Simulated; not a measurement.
# Stack of F-AlN-H chair under Sc2CCl2 MXene, unshifted in a perpendicular field

Aim: how the stack of F-AlN-H chair under Sc2CCl2 MXene, unshifted screens a field along its normal, and what the field does to its bands. A positive field points along +c.

Program: an electronic-structure code. Level of theory: plane-wave DFT, PBE-D3(BJ), built-in PAW, in the first sound run; inputs show where later runs differ. Results are calculated unless marked as measured.

## 1. The starting structure

The cell holds 9 atoms: 1 H, 1 N, 1 Al, 1 F, 2 Cl, 2 Sc and 1 C. Cell: a = 3.197 Å, b = 3.197 Å, c = 55.769 Å, α = 90.0°, β = 90.0°, γ = 120.0°. Regions: layer 1: F-AlN-H chair, 4 atoms (1 H, 1 N, 1 Al and 1 F); layer 2: Sc2CCl2 MXene, 5 atoms (2 Cl, 2 Sc and 1 C). Vacuum lies along c.

## 2. Relaxation

The starting cell is a guess, so the in-plane lattice and the atoms are relaxed first, with the slab cut off from its images along the normal.

input.yaml

```yaml
crystal:
  lattice:
    - [3.19704, 0.0, 0.0]
    - [-1.59852, 2.7687178569, 0.0]
    - [0.0, 0.0, 55.7691262604]
  atoms:
    - { symbol: H, position: [0.6666666667, 0.3333333333, 0.3891041774] }
    - { symbol: "N", position: [0.6666666667, 0.3333333333, 0.4073938669] }
    - { symbol: Al, position: [0.3333333333, 0.6666666667, 0.4188697505] }
    - { symbol: F, position: [0.3333333333, 0.6666666667, 0.4507870517] }
    - { symbol: Cl, position: [0.3333333333, 0.6666666667, 0.5027871491] }
    - { symbol: Sc, position: [0.6666666667, 0.3333333333, 0.5340165771] }
    - { symbol: C, position: [0.0, 0.0, 0.5568414858] }
    - { symbol: Sc, position: [0.3333333333, 0.6666666667, 0.5796663946] }
    - { symbol: Cl, position: [0.6666666667, 0.3333333333, 0.6108958226] }
  periodic: [true, true, false]
kpoints:
  mp_grid: { grid: [12, 12, 1] }
hamiltonian:
  xc: pbe
  dispersion: d3bj
scf:
  occupations: { method: fermi_dirac, width: 0.05 }
  convergence: { dr2_threshold: 1.0e-09 }
relax:
  f_tol: 0.004
  max_steps: 90
  cell: {}
output:
  write_potential: true
  write_density: true
  volumetric_format: npy
```

Run with:

```console
$ dft run input.yaml --threads 2 --pin off --max-ram 3072MiB --backend cpu --events-out ev --progress --plain --runs-dir out
```

Numbers of over 12 decimals in the logs are rounded to 6 here.

The log of the run:

```text
Warning: relax.cell: scf.convergence.dr2_threshold = 1e-9 eV is looser than the 1.79864091152e-10 eV advised for a relaxation that steers and ends on the stress (1e-10 eV for each atom of the cell: 9, times the square of relax.cell.stress_2d_tol = 0.05 N/m over 22.4 Å (the atoms' height at the walk's start and 5 Å past either face), 2.235e-2 GPa, over a crystal's default 0.05). What an SCF threshold leaves in a stress goes as its square root, and in the free energy as the threshold itself, and one threshold admits the most on a small cell: [figures from the program's tests cut] Set scf.convergence.dr2_threshold to 1.79864091152e-10 eV or tighter. [rest of the remark cut]
Engine: dft, aarch64-unknown-linux-gnu
Pseudopotentials: kind: paw
Pseudopotential: H, paw, valence charge 1, recommended cutoff 420 eV (normal), H.paw
Pseudopotential: N, paw, valence charge 5, recommended cutoff 420 eV (normal), N.paw
Pseudopotential: Al, paw, valence charge 3, recommended cutoff 420 eV (normal), Al.paw
Pseudopotential: F, paw, valence charge 7, recommended cutoff 420 eV (normal), F.paw
Pseudopotential: Cl, paw, valence charge 7, recommended cutoff 420 eV (normal), Cl.paw
Pseudopotential: Sc, paw, valence charge 11, recommended cutoff 420 eV (normal), Sc.paw
Pseudopotential: C, paw, valence charge 4, recommended cutoff 420 eV (normal), C.paw
Functional definition: PBE
  parameter kappa = 0.804
  parameter beta = 0.066725
  exchange = pbe_x(kappa = kappa, mu = beta*pi^2/3)
  correlation = pbe_c(beta = beta)
Crystal: 9 atoms, lattice volume = 493.652 Å³
Basis set: ecut = 420 eV, 9763 PW (Γ), exchange–correlation on 48×48×750 points (8 copies of the dense FFT grid, shifted against one another)
Bands: 37, of which v1, the nominal top of the filled ones, is band 28 counted from 1 (27 counted from 0)
Symmetry: 6 space group operations
Space group: P3m1 (ITA 156), of the structure as read, at distance tolerance 7.9e-5 Å
k-points: 19 of 144 (time reversal used)
Non-local potential: H, projectors of the file, l = 0: 2, l = 1: 1
Non-local potential: N, projectors of the file, l = 0: 2, l = 1: 2, l = 2: 1
Non-local potential: Al, projectors of the file, l = 0: 2, l = 1: 2, l = 2: 1
Non-local potential: F, projectors of the file, l = 0: 2, l = 1: 2, l = 2: 1
Non-local potential: Cl, projectors of the file, l = 0: 2, l = 1: 2, l = 2: 2
Non-local potential: Sc, projectors of the file, l = 0: 3, l = 1: 2, l = 2: 3, l = 3: 1
Non-local potential: C, projectors of the file, l = 0: 2, l = 1: 2, l = 2: 1
PAW form: soft (Blöchl's): semilocal exchange-correlation on the pseudo side does not see the compensation charge
PAW one-centre angular grid: H, 110 points (default); XC on 64 Gauss nodes
PAW one-centre angular grid: N, 110 points (default); XC on 64 Gauss nodes
PAW one-centre angular grid: Al, 110 points (default); XC on 64 Gauss nodes
PAW one-centre angular grid: F, 110 points (default); XC on 64 Gauss nodes
PAW one-centre angular grid: Cl, 110 points (default); XC on 64 Gauss nodes
PAW one-centre angular grid: Sc, 590 points (default); XC on 64 Gauss nodes
PAW one-centre angular grid: C, 110 points (default); XC on 64 Gauss nodes
Initial density: superposition of atomic densities (neutral atoms: chi_scale 0, normalization atom), corrected by the library's trained network
Initial wavefunctions: pseudopotential atomic-orbital guess
Functional: x = pbe(κ = 0.804, μ = 0.219515), c = pbe(β = 0.066725)
SCF iter   1: F=—  HF=-8439.614037 eV  |F-HF|=—  |Δ(HF+E_count)|=         —  Δρ=2.28e-3  dr2=7.58e-1  ethr=1.77e-3  ⟨swp⟩=11.6  Hψ=4680  notcnv=0  defer=13
preconditioner: auto → LDOS  [insulator: Δε(μ)=0.335 eV  Ē_g=9.364 eV  σ=0.050 eV  W_gap=0.93  n_scr=32 (ndim 8)  ℏωp=10.3 eV  f_vac=0.728  D(μ)=0.06/eV (n_scr^D=2)  ε∞_Penn≈2.2  β→1.0]
SCF iter   2: F=—  HF=-8488.691964 eV  |F-HF|=—  |Δ(HF+E_count)|=    4.91e1  Δρ=1.04e-1  dr2=1.44e4  ethr=1.35e-3  ⟨swp⟩=25.0  Hψ=8612  notcnv=0  defer=45  recentre
SCF iter   3: F=—  HF=-8439.585429 eV  |F-HF|=—  |Δ(HF+E_count)|=    4.91e1  Δρ=1.52e-3  dr2=6.26e-1  ethr=1.35e-3  ⟨swp⟩=7.6  Hψ=2860  notcnv=0  defer=6
SCF iter   4: F=—  HF=-8439.555743 eV  |F-HF|=—  |Δ(HF+E_count)|=   2.97e-2  Δρ=1.12e-3  dr2=5.50e-1  ethr=1.12e-3  ⟨swp⟩=2.1  Hψ=953  notcnv=0  defer=26
SCF iter   5: F=—  HF=-8439.531981 eV  |F-HF|=—  |Δ(HF+E_count)|=   2.38e-2  Δρ=9.94e-4  dr2=4.93e-1  ethr=9.83e-4  ⟨swp⟩=2.9  Hψ=1021  notcnv=0  defer=23
SCF iter   6: F=—  HF=-8439.505757 eV  |F-HF|=—  |Δ(HF+E_count)|=   2.62e-2  Δρ=5.20e-4  dr2=1.74e-1  ethr=8.80e-4  ⟨swp⟩=5.2  Hψ=1452  notcnv=0  defer=43
SCF iter   7: F=—  HF=-8439.502541 eV  |F-HF|=—  |Δ(HF+E_count)|=   3.22e-3  Δρ=4.31e-4  dr2=1.99e-1  ethr=3.10e-4  ⟨swp⟩=2.1  Hψ=1055  notcnv=0  defer=57
SCF iter   8: F=—  HF=-8439.500193 eV  |F-HF|=—  |Δ(HF+E_count)|=   2.35e-3  Δρ=5.22e-4  dr2=2.82e-1  ethr=3.10e-4  ⟨swp⟩=2.3  Hψ=709  notcnv=0  defer=57
SCF iter   9: F=—  HF=-8439.495937 eV  |F-HF|=—  |Δ(HF+E_count)|=   4.26e-3  Δρ=2.93e-4  dr2=1.26e-1  ethr=3.10e-4  ⟨swp⟩=1.9  Hψ=722  notcnv=0  defer=57
SCF iter  10: F=—  HF=-8439.491001 eV  |F-HF|=—  |Δ(HF+E_count)|=   4.94e-3  Δρ=4.09e-4  dr2=1.14e-1  ethr=2.25e-4  ⟨swp⟩=2.1  Hψ=910  notcnv=0  defer=58
SCF iter  11: F=—  HF=-8439.498145 eV  |F-HF|=—  |Δ(HF+E_count)|=   7.14e-3  Δρ=8.22e-4  dr2=3.60e-1  ethr=2.03e-4  ⟨swp⟩=3.3  Hψ=777  notcnv=0  defer=59  recentre
SCF iter  12: F=—  HF=-8439.489293 eV  |F-HF|=—  |Δ(HF+E_count)|=   8.85e-3  Δρ=7.64e-4  dr2=2.53e-1  ethr=2.03e-4  ⟨swp⟩=2.6  Hψ=942  notcnv=0  defer=57
SCF iter  13: F=—  HF=-8439.564371 eV  |F-HF|=—  |Δ(HF+E_count)|=   7.51e-2  Δρ=1.26e-3  dr2=5.95e-1  ethr=2.03e-4  ⟨swp⟩=4.5  Hψ=1670  notcnv=0  defer=56  recentre
SCF iter  14: F=—  HF=-8439.542522 eV  |F-HF|=—  |Δ(HF+E_count)|=   2.18e-2  Δρ=1.08e-3  dr2=5.58e-1  ethr=2.03e-4  ⟨swp⟩=2.7  Hψ=948  notcnv=0  defer=55
SCF iter  15: F=—  HF=-8439.586643 eV  |F-HF|=—  |Δ(HF+E_count)|=   4.41e-2  Δρ=1.31e-3  dr2=6.67e-1  ethr=2.03e-4  ⟨swp⟩=2.8  Hψ=1000  notcnv=0  defer=57
SCF iter  16: F=—  HF=-8439.560758 eV  |F-HF|=—  |Δ(HF+E_count)|=   2.59e-2  Δρ=1.17e-3  dr2=5.99e-1  ethr=2.03e-4  ⟨swp⟩=1.6  Hψ=877  notcnv=0  defer=54
SCF iter  17: F=—  HF=-8439.499916 eV  |F-HF|=—  |Δ(HF+E_count)|=   6.08e-2  Δρ=1.36e-3  dr2=3.87e-1  ethr=2.03e-4  ⟨swp⟩=5.6  Hψ=1407  notcnv=0  defer=55
SCF iter  18: F=—  HF=-8439.614930 eV  |F-HF|=—  |Δ(HF+E_count)|=   1.15e-1  Δρ=1.43e-3  dr2=7.32e-1  ethr=2.03e-4  ⟨swp⟩=4.7  Hψ=1688  notcnv=0  defer=46
[...]
iter 1 solved again at ethr=2.83e-7 eV; its pass at ethr=3.10e-3 eV (dr2=1.59e-4 eV) is discarded
SCF iter   1: F=—  HF=-8439.994350 eV  |F-HF|=—  |Δ(HF+E_count)|=         —  Δρ=1.53e-5  dr2=2.01e-5  ethr=2.83e-7  ⟨swp⟩=5.7  Hψ=7466  notcnv=0
preconditioner: auto → LDOS  [metal: Δε(μ)=0.067 eV  Ē_g=9.452 eV  σ=0.050 eV  W_gap=0.31  n_scr=32 (ndim 8)  ℏωp=9.9 eV  f_vac=0.733  D(μ)=0.96/eV (n_scr^D=10)  β→1.0]
SCF iter   2: F=—  HF=-8439.995012 eV  |F-HF|=—  |Δ(HF+E_count)|=   6.62e-4  Δρ=1.08e-5  dr2=1.77e-5  ethr=3.59e-8  ⟨swp⟩=3.5  Hψ=1372  notcnv=0  defer=1
SCF iter   3: F=—  HF=-8439.994993 eV  |F-HF|=—  |Δ(HF+E_count)|=   1.90e-5  Δρ=3.86e-6  dr2=3.61e-6  ethr=3.17e-8  ⟨swp⟩=1.2  Hψ=707  notcnv=0
SCF iter   4: F=—  HF=-8439.994801 eV  |F-HF|=—  |Δ(HF+E_count)|=   1.92e-4  Δρ=2.42e-6  dr2=1.28e-6  ethr=6.45e-9  ⟨swp⟩=1.6  Hψ=778  notcnv=0
SCF iter   5: F=—  HF=-8439.994807 eV  |F-HF|=—  |Δ(HF+E_count)|=   5.30e-6  Δρ=1.08e-6  dr2=1.29e-7  ethr=2.29e-9  ⟨swp⟩=1.9  Hψ=796  notcnv=0
SCF iter   6: F=—  HF=-8439.994810 eV  |F-HF|=—  |Δ(HF+E_count)|=   2.95e-6  Δρ=1.98e-6  dr2=5.30e-8  ethr=2.30e-10  ⟨swp⟩=3.0  Hψ=1061  notcnv=0
SCF iter   7: F=—  HF=-8439.994810 eV  |F-HF|=—  |Δ(HF+E_count)|=   1.05e-7  Δρ=6.29e-7  dr2=5.41e-8  ethr=9.46e-11  ⟨swp⟩=2.5  Hψ=1046  notcnv=0
SCF iter   8: F=—  HF=-8439.994809 eV  |F-HF|=—  |Δ(HF+E_count)|=   4.94e-7  Δρ=4.61e-7  dr2=5.30e-8  ethr=9.46e-11  ⟨swp⟩=1.5  Hψ=730  notcnv=0
SCF iter   9: F=—  HF=-8439.994809 eV  |F-HF|=—  |Δ(HF+E_count)|=   3.51e-7  Δρ=2.83e-7  dr2=5.65e-9  ethr=9.46e-11  ⟨swp⟩=1.3  Hψ=749  notcnv=0
iter 10 met the thresholds in force, and the SCF goes on: an eigenvalue changes by 2.10 meV, over its tolerance of 1.11 meV (output.eigenvalues, Limitations)
SCF iter  10: F=-8439.994810 eV  HF=-8439.994810 eV  |F-HF|=1.85e-8  |Δ(HF+E_count)|=   2.63e-7  Δρ=3.99e-7  dr2=6.94e-10  ethr=1.79e-12  ⟨swp⟩=24.6  Hψ=6104  notcnv=0
iter 11 met the thresholds in force, and the SCF goes on: an eigenvalue changes by 1.87 meV, over its tolerance of 1.02 meV (output.eigenvalues, Limitations)
SCF iter  11: F=-8439.994810 eV  HF=-8439.994810 eV  |F-HF|=1.53e-8  |Δ(HF+E_count)|=   3.55e-9  Δρ=4.43e-8  dr2=2.35e-11  ethr=1.24e-12  ⟨swp⟩=25.2  Hψ=4625  notcnv=0
Mixer restart at iter 11: flushing history
SCF iter  12: F=-8439.994810 eV  HF=-8439.994810 eV  |F-HF|=2.44e-9  |Δ(HF+E_count)|=   1.57e-8  Δρ=1.59e-7  dr2=2.06e-9  ethr=1.00e-12  ⟨swp⟩=2.0  Hψ=952  notcnv=0  κ⁻¹=1.0e0(r=1)
SCF iter  13: F=-8439.994810 eV  HF=-8439.994810 eV  |F-HF|=4.48e-9  |Δ(HF+E_count)|=  1.42e-10  Δρ=1.31e-7  dr2=4.36e-9  ethr=1.00e-12  ⟨swp⟩=1.4  Hψ=738  notcnv=0  κ⁻¹=4.2e-2(r=2)
SCF iter  14: F=-8439.994810 eV  HF=-8439.994810 eV  |F-HF|=5.82e-11  |Δ(HF+E_count)|=  2.76e-10  Δρ=4.16e-8  dr2=7.16e-11  ethr=1.00e-12  ⟨swp⟩=13.3  Hψ=4147  notcnv=0
SCF 12 converged in 14 iterations: F = -8439.994810 eV  dr2 = 7.16e-11
relax step  12: F+E_penalty+E_count = -8439.99480970 eV  Δ(F+E_penalty+E_count) = -6.482e-4 eV  max|allowed force component| = 5.697e-4 eV/Å  Δτ_max = 0.0000 Å  P = +0.005 N/m  Ω = 533.688 Å³  fix = [c, alpha, beta]  reactions: c +0.000 N/m  stress off target by 4.52e-3 N/m on what of the cell is left free  SCF on the basis re-selected at this cell (its energy is not comparable with the rows above)  (14 SCF iters)
basis re-selected at this cell: Δ(F+E_penalty+E_count) = -6.482e-4 eV, ΔP = +0.005 N/m vs the last step (what re-selecting the basis moved, of the pressure what is left beyond the Pulay correction that the steps carried, after the strain that the cell walked since its last selection, with what the two solves' SCF thresholds leave and, on support functions, any second-order correction that the steps lacked; it is no m [...]
WARN: The output density's exchange-correlation potential varies sharply where the density is thin. Do not read a vacuum level from v_tot or v_xc, or from such a field of the output density. On a cell that repeats whose density bears no net charge and no dipole along the vacuum's axis use v_es (v_loc + v_h of the components); under efield.dipole_correction with no amplitude use v_es + v_field, which holds any externa [...]
SCF converged after 14 iterations
an eigenvalue changed by more than its tolerance at an iteration that met the thresholds in force, so the SCF went on 2 times, its first undamped step at iteration 11: the last check found none over its tolerance
Free energy (F): -8439.994810 eV
Harris-Foulkes:  -8439.994810 eV  (|F-HF|=5.82e-11)
Internal energy: -8439.987265 eV  (E = F + TS)
E sigma→0 (E₀):  -8439.991037 eV
Entropy (-TS):   -0.007544 eV (-0.838 meV/atom)
Fermi energy:    -3.773150 eV
--- Per-component energies (eV) ---
  E_band       = -1002.049212
  E_kinetic    = 1315.388198
  E_local      = -289479.720203  (includes V_loc(G=0)·N_el)
  E_nonlocal   = 374.969543
  E_hartree    = 143947.004280
  E_xc         = -664.260830
  E_vxc        = -787.299915  (∫ρ·V_xc dr)
  E_paw        = -4122.847230  (= ΣΔE_a)
  E_vpaw       = -319.397717  (= ΣTr[D̂ρ^β])
  E_aug_tail   = 0.001055  (compensation charges beyond the density's cutoff)
  E_ewald      = 140191.171711
  E_disp       = -1.693789  (pairwise vdW)
  E_smearing   = -0.007544  (= −TS)
  E_closure    = -0.000000  (closes the sum)
  Σ components = -8439.994810   (vs F -8439.994810, Δ=0.00e0)
--- Forces (eV/Å), atoms counted from 1 ---
  atom   1  H      0.00000000    -0.00000000    -0.00040298
  atom   2  N     -0.00000000     0.00000000     0.00060370
  atom   3  Al     0.00000000    -0.00000000    -0.00046442
  atom   4  F      0.00000000     0.00000000     0.00032005
  atom   5  Cl     0.00000000     0.00000000     0.00006821
  atom   6  Sc    -0.00000000    -0.00000000     0.00000697
  atom   7  C      0.00000000     0.00000000    -0.00017623
  atom   8  Sc     0.00000000     0.00000000     0.00023458
  atom   9  Cl     0.00000000    -0.00000000     0.00011639
  max |Σ_I F_I| component: 3.06e-4 eV/Å
--- 2D stress c σ (N/m, compression-positive) ---
        0.004524       0.000000       0.000000
        0.000000       0.004524       0.000000
        0.000000       0.000000       0.000000
  P = ½ c Tr σ = 0.0045 N/m
--- Band table (eV; the first three rows and the last of 19) ---
  k-point 0: bands = [... 24 lower, -5.8643, -4.9538, -3.9677, -3.7587, -3.7587, -2.4396, -1.8561, -1.2504, ... 5 higher]
  k-point 1: bands = [... 24 lower, -5.9114, -4.8992, -4.0255, -3.8254, -3.7425, -2.2613, -1.6991, -1.3689, ... 5 higher]
  k-point 2: bands = [... 24 lower, -6.0380, -4.8617, -4.5325, -3.9539, -3.2459, -1.8050, -1.7946, -1.2517, ... 5 higher]
  k-point 18: bands = [... 24 lower, -7.1837, -5.4761, -5.4599, -4.5877, -0.7830, -0.3091, -0.2816, 0.4721, ... 5 higher]
  the weakly bound empty levels are not read free of the cell's end (no_gap_told)
--- Relaxed structure (10 steps of the walk, 10 accepted, 2 SCFs on fresh bases) ---
  F+E_penalty+E_count = -8439.99480970 eV   max|allowed force component| = 5.697e-4 eV/Å   (the final SCF, on the basis selected at the relaxed cell)
  cell:  # Å, volume = 533.6878 Å³
    - [3.324156, 4.7042427833256534e-18, 0]
    - [-1.662078, 2.878804, 0]
    - [0, 0, 55.7691262604]
  atoms:
    - { symbol: H, position: [0.666667, 0.333333, 0.389445] }
    - { symbol: N, position: [0.666667, 0.333333, 0.407939] }
    - { symbol: Al, position: [0.333333, 0.666667, 0.418568] }
    - { symbol: F, position: [0.333333, 0.666667, 0.448057] }
    - { symbol: Cl, position: [0.333333, 0.666667, 0.504727] }
    - { symbol: Sc, position: [0.666667, 0.333333, 0.534796] }
    - { symbol: C, position: [9.261019474964384e-19, 0, 0.557320] }
    - { symbol: Sc, position: [0.333333, 0.666667, 0.579514] }
    - { symbol: Cl, position: [0.666667, 0.333333, 0.609997] }
```

The job ended after 5.7 min (2 threads of Arm Neoverse V1, shared host; peak memory 0.89 GiB).

Step by step:

```
step  energy less that of the first step (eV)  largest force component (eV/Å)  volume (Å³)
   1                                   0.0000                          3.0087       493.65
   2                                  -0.3408                          2.4950       536.30
   3                                  -0.3582                          1.3663       543.17
   4                                  -0.4886                          0.6556       535.19
   5                                  -0.4993                          0.0676       532.28
   6                                  -0.4997                          0.0162       532.00
   7                                  -0.4997                          0.0065       532.01
   8                                  -0.4997                          0.0012       532.05
  9*                                  -0.5241                          0.0046       532.05
  10                                  -0.5240                          0.0075       533.70
  11                                  -0.5240                          0.0007       533.69
 12*                                  -0.5246                          0.0006       533.69
```

Relaxation steps marked * repeat the geometry before them on a plane-wave basis chosen anew for their cell, so energy and pressure can jump there.

The run keeps the 6 symmetry operations that it works with, so distortions that break them were not tested.

```
cell as run  before  after  change
      a (Å)   3.197  3.324  +4.0 %
      b (Å)   3.197  3.324  +4.0 %
```

The atoms that moved most (Å, along periodic axes as changes of fractional coordinates times the final cell, across vacuum about the mean position):

```
atom     dx     dy      dz  length
  F4  0.000  0.000  -0.152   0.152
 Cl5  0.000  0.000   0.108   0.108
 Cl9  0.000  0.000  -0.050   0.050
 Sc6  0.000  0.000   0.043   0.043
  N2  0.000  0.000   0.030   0.030
  C7  0.000  0.000   0.027   0.027
  H1  0.000  0.000   0.019   0.019
 Al3  0.000  0.000  -0.017   0.017
```

Numbers from this step:

| Property | Result |
| --- | --- |
| energy at zero smearing | -8439.9910 eV |

The lattice constant a goes from 3.197 to 3.324 Å.

(Continued in part 2 of 3.)

[Logs are printed without paths, hosts, clocks, repeated set-up lines and the standing remarks that a program may print on its own settings, such as how far it seeks lower states.]

[Hosts, paths, dates, database ids (printed as entryN), source tags and the programs' standing remarks are cut or masked in the printed files.]

[Maps of the electrostatic potential energy from the program leave out the sawtooth potential of an applied field or a dipole correction, so their vacuum need not be flat; planar profiles and work functions include it.]
